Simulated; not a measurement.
**1T-TiSSe monolayer in a perpendicular field**

What dipole does a perpendicular field induce in the 1T-TiSSe monolayer? A positive field points along +c.

Main program and level: unnamed code; plane-wave DFT, PBE-D3(BJ), built-in PAW.

## 1. The structure

The cell holds 3 atoms: 1 Se, 1 Ti and 1 S. Its edges and angles: a = 3.475 Å, b = 3.475 Å, c = 37.555 Å, α = 90.0°, β = 90.0°, γ = 120.0°. Vacuum lies along c.

## 2. Relaxation

The starting cell is a guess, so the in-plane lattice and the atoms are relaxed first, with the slab cut off from its images along the normal.

input.yaml

```yaml
crystal:
  lattice:
    - [3.475, 0.0, 0.0]
    - [-1.7375, 3.0094382782, 0.0]
    - [0.0, 0.0, 37.5548114519]
  atoms:
    - { symbol: Se, position: [0.6666666667, 0.3333333333, 0.4566658528] }
    - { symbol: Ti, position: [0.0, 0.0, 0.5031721987] }
    - { symbol: S, position: [0.3333333333, 0.6666666667, 0.5433341472] }
  periodic: [true, true, false]
kpoints:
  mp_grid: { grid: [12, 12, 1] }
hamiltonian:
  xc: pbe
  dispersion: d3bj
scf:
  occupations: { method: fermi_dirac, width: 0.05 }
  convergence: { dr2_threshold: 1.0e-09 }
relax:
  f_tol: 0.004
  max_steps: 90
  cell: {}
output:
  write_potential: true
  write_density: true
  volumetric_format: npy
```

On the command line:

```console
> dft run input.yaml --threads 2 --pin off --max-ram 3072MiB --backend cpu --events-out ev --progress --plain --runs-dir out
```

Numbers of over 12 decimals in the logs are rounded to 6 here.

Log:

```text
Warning: relax.cell: scf.convergence.dr2_threshold = 1e-9 eV is looser than the 1.70755281687e-10 eV advised for a relaxation that steers and ends on the stress (1e-10 eV for each atom of the cell: 3, times the square of relax.cell.stress_2d_tol = 0.05 N/m over 13.3 Å (the atoms' height at the walk's start and 5 Å past either face), 3.772e-2 GPa, over a crystal's default 0.05). What an SCF threshold leaves in a stress goes as its square root, and in the free energy as the threshold itself, and one threshold admits the most on a small cell: [figures from the program's tests cut] Set scf.convergence.dr2_threshold to 1.70755281687e-10 eV or tighter. [rest of the remark cut]
Engine: dft, aarch64-unknown-linux-gnu
Pseudopotentials: kind: paw
Pseudopotential: Se, paw, valence charge 16, recommended cutoff 420 eV (normal), Se.paw
Pseudopotential: Ti, paw, valence charge 12, recommended cutoff 420 eV (normal), Ti.paw
Pseudopotential: S, paw, valence charge 6, recommended cutoff 420 eV (normal), S.paw
Functional definition: PBE
  parameter kappa = 0.804
  parameter beta = 0.066725
  exchange = pbe_x(kappa = kappa, mu = beta*pi^2/3)
  correlation = pbe_c(beta = beta)
Crystal: 3 atoms, lattice volume = 392.741 Å³
Basis set: ecut = 420 eV, 7643 PW (Γ), exchange–correlation on 48×48×512 points (8 copies of the dense FFT grid, shifted against one another)
Bands: 21, of which v1, the nominal top of the filled ones, is band 17 counted from 1 (16 counted from 0)
Symmetry: 6 space group operations
Space group: P3m1 (ITA 156), of the structure as read, at distance tolerance 7.3e-5 Å
k-points: 19 of 144 (time reversal used)
Non-local potential: Se, projectors of the file, l = 0: 2, l = 1: 2, l = 2: 3, l = 3: 1
Non-local potential: Ti, projectors of the file, l = 0: 3, l = 1: 2, l = 2: 3, l = 3: 1
Non-local potential: S, projectors of the file, l = 0: 2, l = 1: 2, l = 2: 2
PAW form: soft (Blöchl's): semilocal exchange-correlation on the pseudo side does not see the compensation charge
PAW one-centre angular grid: Se, 590 points (default); XC on 64 Gauss nodes
PAW one-centre angular grid: Ti, 590 points (default); XC on 64 Gauss nodes
PAW one-centre angular grid: S, 110 points (default); XC on 64 Gauss nodes
Initial density: superposition of atomic densities (neutral atoms: chi_scale 0, normalization atom), corrected by the library's trained network
Initial wavefunctions: pseudopotential atomic-orbital guess
Functional: x = pbe(κ = 0.804, μ = 0.219515), c = pbe(β = 0.066725)
SCF iter   1: F=—  HF=-8875.088112 eV  |F-HF|=—  |Δ(HF+E_count)|=         —  Δρ=1.70e-3  dr2=1.58e-1  ethr=1.77e-3  ⟨swp⟩=11.0  Hψ=2589  notcnv=0
preconditioner: auto → LDOS  [metal: Δε(μ)=0.047 eV  Ē_g=6.467 eV  σ=0.050 eV  W_gap=0.23  n_scr=20 (ndim 8)  ℏωp=7.5 eV  f_vac=0.809  D(μ)=1.10/eV (n_scr^D=8)  β→1.0]
SCF iter   2: F=—  HF=-8875.095893 eV  |F-HF|=—  |Δ(HF+E_count)|=   7.78e-3  Δρ=2.34e-3  dr2=2.50e-1  ethr=4.64e-4  ⟨swp⟩=2.9  Hψ=742  notcnv=0
SCF iter   3: F=—  HF=-8875.078809 eV  |F-HF|=—  |Δ(HF+E_count)|=   1.71e-2  Δρ=7.60e-4  dr2=2.11e-2  ethr=4.64e-4  ⟨swp⟩=2.1  Hψ=544  notcnv=0
SCF iter   4: F=—  HF=-8875.076762 eV  |F-HF|=—  |Δ(HF+E_count)|=   2.05e-3  Δρ=1.52e-4  dr2=1.40e-4  ethr=6.20e-5  ⟨swp⟩=2.4  Hψ=557  notcnv=0
SCF iter   5: F=—  HF=-8875.076864 eV  |F-HF|=—  |Δ(HF+E_count)|=   1.02e-4  Δρ=3.44e-5  dr2=3.66e-6  ethr=4.10e-7  ⟨swp⟩=3.6  Hψ=823  notcnv=0
SCF iter   6: F=—  HF=-8875.076876 eV  |F-HF|=—  |Δ(HF+E_count)|=   1.26e-5  Δρ=1.32e-5  dr2=1.03e-6  ethr=1.08e-8  ⟨swp⟩=3.1  Hψ=878  notcnv=0
SCF iter   7: F=—  HF=-8875.076861 eV  |F-HF|=—  |Δ(HF+E_count)|=   1.55e-5  Δρ=3.03e-6  dr2=4.10e-8  ethr=3.03e-9  ⟨swp⟩=2.9  Hψ=707  notcnv=0
SCF iter   8: F=—  HF=-8875.076861 eV  |F-HF|=—  |Δ(HF+E_count)|=   1.09e-7  Δρ=1.13e-6  dr2=6.09e-9  ethr=1.21e-10  ⟨swp⟩=2.9  Hψ=861  notcnv=0
SCF iter   9: F=-8875.076861 eV  HF=-8875.076861 eV  |F-HF|=1.03e-8  |Δ(HF+E_count)|=   4.29e-8  Δρ=3.33e-7  dr2=3.94e-10  ethr=2.94e-12  ⟨swp⟩=11.3  Hψ=2819  notcnv=0
SCF 1 converged in 9 iterations: F = -8875.076861 eV  dr2 = 3.94e-10
  greatest PAW one-centre occupation: 1.000 electrons in one spin orbital (limit 2), on the Se atom at site 0 (counted from 0), in its partial waves of l = 2
relax step   1: F+E_penalty+E_count = -8875.07686103 eV  Δ(F+E_penalty+E_count) = +0.000e0 eV  max|allowed force component| = 1.681e0 eV/Å  Δτ_max = 0.0000 Å  P = -4.318 N/m  Ω = 392.741 Å³  fix = [c, alpha, beta]  reactions: c +0.000 N/m  (9 SCF iters, accepted)
Crystal: 3 atoms, lattice volume = 389.626 Å³
Basis set: ecut = 420 eV, 7571 PW (Γ), exchange–correlation on 48×48×512 points (8 copies of the dense FFT grid, shifted against one another)
Initial density: handed on by an earlier stage of this run
Initial wavefunctions: those handed on with the density
iter 1 solved again at ethr=9.31e-4 eV; its pass at ethr=3.10e-3 eV (dr2=3.17e-1 eV) is discarded
SCF iter   1: F=—  HF=-8875.338873 eV  |F-HF|=—  |Δ(HF+E_count)|=         —  Δρ=5.54e-3  dr2=3.28e-1  ethr=9.31e-4  ⟨swp⟩=1.7  Hψ=3168  notcnv=0
preconditioner: auto → LDOS  [insulator: Δε(μ)=0.262 eV  Ē_g=6.808 eV  σ=0.050 eV  W_gap=0.70  n_scr=20 (ndim 8)  ℏωp=7.5 eV  f_vac=0.820  D(μ)=0.49/eV (n_scr^D=4)  ε∞_Penn≈2.2  β→1.0]
SCF iter   2: F=—  HF=-8875.495238 eV  |F-HF|=—  |Δ(HF+E_count)|=   1.56e-1  Δρ=1.19e-2  dr2=1.55e0  ethr=9.31e-4  ⟨swp⟩=4.6  Hψ=853  notcnv=0  recentre
SCF iter   3: F=—  HF=-8875.300413 eV  |F-HF|=—  |Δ(HF+E_count)|=   1.95e-1  Δρ=2.21e-3  dr2=6.63e-2  ethr=9.31e-4  ⟨swp⟩=3.7  Hψ=834  notcnv=0
SCF iter   4: F=—  HF=-8875.293909 eV  |F-HF|=—  |Δ(HF+E_count)|=   6.50e-3  Δρ=6.22e-4  dr2=3.78e-3  ethr=1.95e-4  ⟨swp⟩=2.7  Hψ=689  notcnv=0
SCF iter   5: F=—  HF=-8875.293811 eV  |F-HF|=—  |Δ(HF+E_count)|=   9.82e-5  Δρ=1.80e-4  dr2=1.15e-4  ethr=1.11e-5  ⟨swp⟩=2.8  Hψ=654  notcnv=0
SCF iter   6: F=—  HF=-8875.293832 eV  |F-HF|=—  |Δ(HF+E_count)|=   2.02e-5  Δρ=4.78e-5  dr2=5.48e-6  ethr=3.37e-7  ⟨swp⟩=3.2  Hψ=736  notcnv=0
SCF iter   7: F=—  HF=-8875.293832 eV  |F-HF|=—  |Δ(HF+E_count)|=   1.46e-7  Δρ=1.34e-5  dr2=1.20e-6  ethr=1.61e-8  ⟨swp⟩=3.2  Hψ=795  notcnv=0
SCF iter   8: F=—  HF=-8875.293813 eV  |F-HF|=—  |Δ(HF+E_count)|=   1.88e-5  Δρ=2.64e-6  dr2=6.70e-8  ethr=3.52e-9  ⟨swp⟩=3.5  Hψ=749  notcnv=0
SCF iter   9: F=—  HF=-8875.293813 eV  |F-HF|=—  |Δ(HF+E_count)|=   4.11e-8  Δρ=7.63e-7  dr2=2.35e-9  ethr=1.97e-10  ⟨swp⟩=3.4  Hψ=795  notcnv=0
SCF iter  10: F=-8875.293813 eV  HF=-8875.293813 eV  |F-HF|=1.87e-9  |Δ(HF+E_count)|=   1.02e-8  Δρ=2.85e-7  dr2=3.64e-10  ethr=2.94e-12  ⟨swp⟩=11.8  Hψ=2904  notcnv=0
SCF 2 converged in 10 iterations: F = -8875.293813 eV  dr2 = 3.64e-10
relax step   2: F+E_penalty+E_count = -8875.29381293 eV  Δ(F+E_penalty+E_count) = -2.170e-1 eV  max|allowed force component| = 8.108e-1 eV/Å  Δτ_max = 0.1950 Å  P = +0.269 N/m  Ω = 389.626 Å³  energy of the carried Pulay correction = +2.882e-5 eV  fix = [c, alpha, beta]  reactions: c +0.000 N/m  (10 SCF iters, accepted)
Crystal: 3 atoms, lattice volume = 389.619 Å³
iter 1 solved again at ethr=4.63e-6 eV; its pass at ethr=3.10e-3 eV (dr2=1.57e-3 eV) is discarded
SCF iter   1: F=—  HF=-8875.305918 eV  |F-HF|=—  |Δ(HF+E_count)|=         —  Δρ=5.01e-4  dr2=1.61e-3  ethr=4.63e-6  ⟨swp⟩=2.5  Hψ=2725  notcnv=0
preconditioner: auto → LDOS  [insulator: Δε(μ)=0.277 eV  Ē_g=6.936 eV  σ=0.050 eV  W_gap=0.70  n_scr=20 (ndim 8)  ℏωp=7.5 eV  f_vac=0.818  D(μ)=0.47/eV (n_scr^D=4)  ε∞_Penn≈2.2  β→1.0]
SCF iter   2: F=—  HF=-8875.306477 eV  |F-HF|=—  |Δ(HF+E_count)|=   5.59e-4  Δρ=3.67e-4  dr2=7.57e-3  ethr=4.63e-6  ⟨swp⟩=3.2  Hψ=768  notcnv=0  recentre
SCF iter   3: F=—  HF=-8875.305808 eV  |F-HF|=—  |Δ(HF+E_count)|=   6.68e-4  Δρ=2.38e-4  dr2=8.69e-4  ethr=4.63e-6  ⟨swp⟩=2.3  Hψ=533  notcnv=0
SCF iter   4: F=—  HF=-8875.305754 eV  |F-HF|=—  |Δ(HF+E_count)|=   5.40e-5  Δρ=8.47e-5  dr2=2.49e-5  ethr=2.56e-6  ⟨swp⟩=2.3  Hψ=478  notcnv=0
SCF iter   5: F=—  HF=-8875.305756 eV  |F-HF|=—  |Δ(HF+E_count)|=   1.32e-6  Δρ=1.88e-5  dr2=1.66e-6  ethr=7.32e-8  ⟨swp⟩=2.6  Hψ=658  notcnv=0
SCF iter   6: F=—  HF=-8875.305736 eV  |F-HF|=—  |Δ(HF+E_count)|=   1.95e-5  Δρ=5.23e-6  dr2=1.08e-7  ethr=4.88e-9  ⟨swp⟩=2.9  Hψ=646  notcnv=0
SCF iter   7: F=—  HF=-8875.305736 eV  |F-HF|=—  |Δ(HF+E_count)|=   1.84e-7  Δρ=1.65e-6  dr2=3.19e-8  ethr=3.19e-10  ⟨swp⟩=3.2  Hψ=711  notcnv=0
SCF iter   8: F=—  HF=-8875.305736 eV  |F-HF|=—  |Δ(HF+E_count)|=   2.67e-8  Δρ=5.53e-7  dr2=1.20e-9  ethr=9.37e-11  ⟨swp⟩=2.8  Hψ=573  notcnv=0
SCF iter   9: F=-8875.305736 eV  HF=-8875.305736 eV  |F-HF|=3.98e-9  |Δ(HF+E_count)|=   9.00e-9  Δρ=1.89e-7  dr2=1.01e-10  ethr=2.94e-12  ⟨swp⟩=11.8  Hψ=2917  notcnv=0
SCF 3 converged in 9 iterations: F = -8875.305736 eV  dr2 = 1.01e-10
relax step   3: F+E_penalty+E_count = -8875.30573648 eV  Δ(F+E_penalty+E_count) = -1.192e-2 eV  max|allowed force component| = 6.423e-1 eV/Å  Δτ_max = 0.0121 Å  P = +0.197 N/m  Ω = 389.619 Å³  energy of the carried Pulay correction = +2.889e-5 eV  fix = [c, alpha, beta]  reactions: c +0.000 N/m  (9 SCF iters, accepted)
[...]
relax step   4: F+E_penalty+E_count = -8875.33126026 eV  Δ(F+E_penalty+E_count) = -2.552e-2 eV  max|allowed force component| = 3.004e-2 eV/Å  Δτ_max = 0.0560 Å  P = -0.341 N/m  Ω = 385.105 Å³  energy of the carried Pulay correction = +7.107e-5 eV  fix = [c, alpha, beta]  reactions: c -0.000 N/m  (9 SCF iters, accepted)
[...]
relax step   5: F+E_penalty+E_count = -8875.33192691 eV  Δ(F+E_penalty+E_count) = -6.667e-4 eV  max|allowed force component| = 1.686e-2 eV/Å  Δτ_max = 0.0029 Å  P = -0.081 N/m  Ω = 383.132 Å³  energy of the carried Pulay correction = +8.966e-5 eV  fix = [c, alpha, beta]  reactions: c -0.000 N/m  (7 SCF iters, accepted)
[...]
relax step   6: F+E_penalty+E_count = -8875.33199682 eV  Δ(F+E_penalty+E_count) = -6.990e-5 eV  max|allowed force component| = 7.787e-4 eV/Å  Δτ_max = 0.0019 Å  P = -0.001 N/m  Ω = 382.363 Å³  energy of the carried Pulay correction = +9.693e-5 eV  fix = [c, alpha, beta]  reactions: c -0.000 N/m  (6 SCF iters, accepted)
Initial wavefunctions: pseudopotential atomic-orbital guess (no wavefunctions were taken with the density)
iter 1 solved again at ethr=6.06e-7 eV; its pass at ethr=3.10e-3 eV (dr2=2.06e-4 eV) is discarded
SCF iter   1: F=—  HF=-8875.331863 eV  |F-HF|=—  |Δ(HF+E_count)|=         —  Δρ=8.02e-6  dr2=4.06e-8  ethr=6.06e-7  ⟨swp⟩=5.4  Hψ=4275  notcnv=0
eigensolver tolerance schedule: the retry pair's looser diagonalisation over-reported the residual by 5072.40 of it (diagonalisation noise at 127.42 of the residual, at the tolerance the schedule requests for it); recorded, not acted on — ethr = c·dr2/N_el stays at c = 1.0e-1
preconditioner: auto → LDOS  [metal: Δε(μ)=0.074 eV  Ē_g=6.932 eV  σ=0.050 eV  W_gap=0.33  n_scr=20 (ndim 8)  ℏωp=7.6 eV  f_vac=0.816  D(μ)=0.88/eV (n_scr^D=6)  β→1.0]
SCF iter   2: F=—  HF=-8875.331878 eV  |F-HF|=—  |Δ(HF+E_count)|=   1.51e-5  Δρ=2.27e-6  dr2=8.57e-8  ethr=1.20e-10  ⟨swp⟩=5.1  Hψ=1279  notcnv=0
SCF iter   3: F=—  HF=-8875.331878 eV  |F-HF|=—  |Δ(HF+E_count)|=   2.26e-8  Δρ=1.42e-6  dr2=4.39e-8  ethr=1.20e-10  ⟨swp⟩=2.5  Hψ=738  notcnv=0
SCF iter   4: F=—  HF=-8875.331878 eV  |F-HF|=—  |Δ(HF+E_count)|=  9.95e-10  Δρ=4.48e-7  dr2=1.12e-9  ethr=2.94e-12  ⟨swp⟩=15.2  Hψ=3710  notcnv=0
SCF iter   5: F=-8875.331878 eV  HF=-8875.331878 eV  |F-HF|=3.40e-10  |Δ(HF+E_count)|=   1.51e-9  Δρ=1.14e-7  dr2=4.79e-11  ethr=2.94e-12  ⟨swp⟩=9.5  Hψ=2406  notcnv=0
SCF 7 converged in 5 iterations: F = -8875.331878 eV  dr2 = 4.79e-11
relax step   7: F+E_penalty+E_count = -8875.33187833 eV  Δ(F+E_penalty+E_count) = +1.185e-4 eV  max|allowed force component| = 7.816e-4 eV/Å  Δτ_max = 0.0000 Å  P = +0.001 N/m  Ω = 382.363 Å³  fix = [c, alpha, beta]  reactions: c +0.000 N/m  stress off target by 1.23e-3 N/m on what of the cell is left free  SCF on the basis re-selected at this cell (its energy is not comparable with the rows above)  (5 SCF iters)
basis re-selected at this cell: Δ(F+E_penalty+E_count) = +1.185e-4 eV, ΔP = +0.002 N/m vs the last step (what re-selecting the basis moved, of the pressure what is left beyond the Pulay correction that the steps carried, after the strain that the cell walked since its last selection, with what the two solves' SCF thresholds leave and, on support functions, any second-order correction that the steps lacked; it is no m [...]
SCF converged after 5 iterations
Free energy (F): -8875.331878 eV
Harris-Foulkes:  -8875.331878 eV  (|F-HF|=3.40e-10)
Internal energy: -8875.324992 eV  (E = F + TS)
E sigma→0 (E₀):  -8875.328435 eV
Entropy (-TS):   -0.006886 eV (-2.295 meV/atom)
Fermi energy:    -5.436374 eV
--- Per-component energies (eV) ---
  E_band       = -1058.583882
  E_kinetic    = 497.863714
  E_local      = -85262.426050  (includes V_loc(G=0)·N_el)
  E_nonlocal   = -561.074697
  E_hartree    = 42265.377382
  E_xc         = -299.764446
  E_vxc        = -308.794068  (∫ρ·V_xc dr)
  E_paw        = -3558.011201  (= ΣΔE_a)
  E_vpaw       = 45.092525  (= ΣTr[D̂ρ^β])
  E_aug_tail   = -0.000469  (compensation charges beyond the density's cutoff)
  E_ewald      = 38043.586072
  E_disp       = -0.875297  (pairwise vdW)
  E_smearing   = -0.006886  (= −TS)
  E_closure    = 0.000000  (closes the sum)
  Σ components = -8875.331878   (vs F -8875.331878, Δ=0.00e0)
--- Forces (eV/Å), atoms counted from 1 ---
  atom   1  Se     0.00000000     0.00000000     0.00031028
  atom   2  Ti     0.00000000    -0.00000000    -0.00078191
  atom   3  S      0.00000000    -0.00000000     0.00047064
  max |Σ_I F_I| component: 9.82e-7 eV/Å
--- 2D stress c σ (N/m, compression-positive) ---
        0.001230      -0.000000       0.000000
       -0.000000       0.001230       0.000000
        0.000000       0.000000       0.000000
  P = ½ c Tr σ = 0.0012 N/m
--- Band table (eV; the first three rows and the last of 19) ---
  k-point 0: bands = [... 13 lower, -8.0665, -7.0727, -4.9793, -4.9793, -4.9450, -4.9450, -4.4367, -1.8041]
  k-point 1: bands = [... 13 lower, -8.0471, -6.8542, -5.8202, -5.5023, -4.7778, -4.4477, -4.1890, -2.1589]
  k-point 2: bands = [... 13 lower, -8.0079, -7.0734, -6.5452, -5.9707, -4.8838, -4.0708, -3.9507, -2.6204]
  k-point 18: bands = [... 13 lower, -9.4801, -8.2400, -7.9275, -7.7866, -4.2235, -3.9667, -3.8597, -2.4547]
  the weakly bound empty levels are not read free of the cell's end (no_gap_told)
--- Relaxed structure (6 steps of the walk, 6 accepted, 1 SCFs on fresh bases) ---
  F+E_penalty+E_count = -8875.33187833 eV   max|allowed force component| = 7.816e-4 eV/Å   (the final SCF, on the basis selected at the relaxed cell)
  cell:  # Å, volume = 382.3628 Å³
    - [3.428781, 0, 0]
    - [-1.714390, 2.969411, 0]
    - [0, 0, 37.5548114519]
  atoms:
    - { symbol: Se, position: [0.666667, 0.333333, 0.460031] }
    - { symbol: Ti, position: [0, 0, 0.503558] }
    - { symbol: S, position: [0.333333, 0.666667, 0.539583] }
```

Run time: 46 s. Hardware: 2 threads of Arm Neoverse V2, shared host; peak memory 0.61 GiB; 91 s of CPU time.

Relaxation path:

```tsv
step	energy less that of the first step (eV)	largest force component (eV/Å)	volume (Å³)
1	0.0000	1.6810	392.74
2	-0.2170	0.8108	389.63
3	-0.2289	0.6423	389.62
4	-0.2544	0.0300	385.11
5	-0.2551	0.0169	383.13
6	-0.2551	0.0008	382.36
7*	-0.2550	0.0008	382.36
```

Relaxation steps marked * repeat the geometry before them on a plane-wave basis chosen anew for their cell, so energy and pressure can jump there.

The run keeps the 6 symmetry operations that it works with, so distortions that break them were not tested.

```tsv
cell as run	before	after	change
a (Å)	3.475	3.429	-1.3 %
b (Å)	3.475	3.429	-1.3 %
```

The atoms that moved most (Å, along periodic axes as changes of fractional coordinates times the final cell, across vacuum about the mean position):

```tsv
atom	dx	dy	dz	length
S3	0.000	0.000	-0.141	0.141
Se1	0.000	0.000	0.126	0.126
Ti2	0.000	0.000	0.014	0.014
```

Final coordinates:

```
Se Ti S
1.0
     3.42878    0.00000    0.00000
    -1.71439    2.96941    0.00000
     0.00000    0.00000   37.55481
Se Ti S
1 1 1
Cartesian
  1.7144 0.9898 17.2764
  0.0000 0.0000 18.9110
  0.0000 1.9796 20.2639
```

Numbers from this step:

```
energy at zero smearing : -8875.3284 eV
```

The lattice constant a goes from 3.475 to 3.429 Å.

(Part 1 of 2 ends here.)

[Logs are printed without paths, hosts, clocks, repeated set-up lines and the standing remarks that a program may print on its own settings, such as how far it seeks lower states.]

[Hosts, paths, dates, database ids (printed as entryN), source tags and the programs' standing remarks are cut or masked in the printed files.]

[Maps of the electrostatic potential energy from the program leave out the sawtooth potential of an applied field or a dipole correction, so their vacuum need not be flat; planar profiles and work functions include it.]
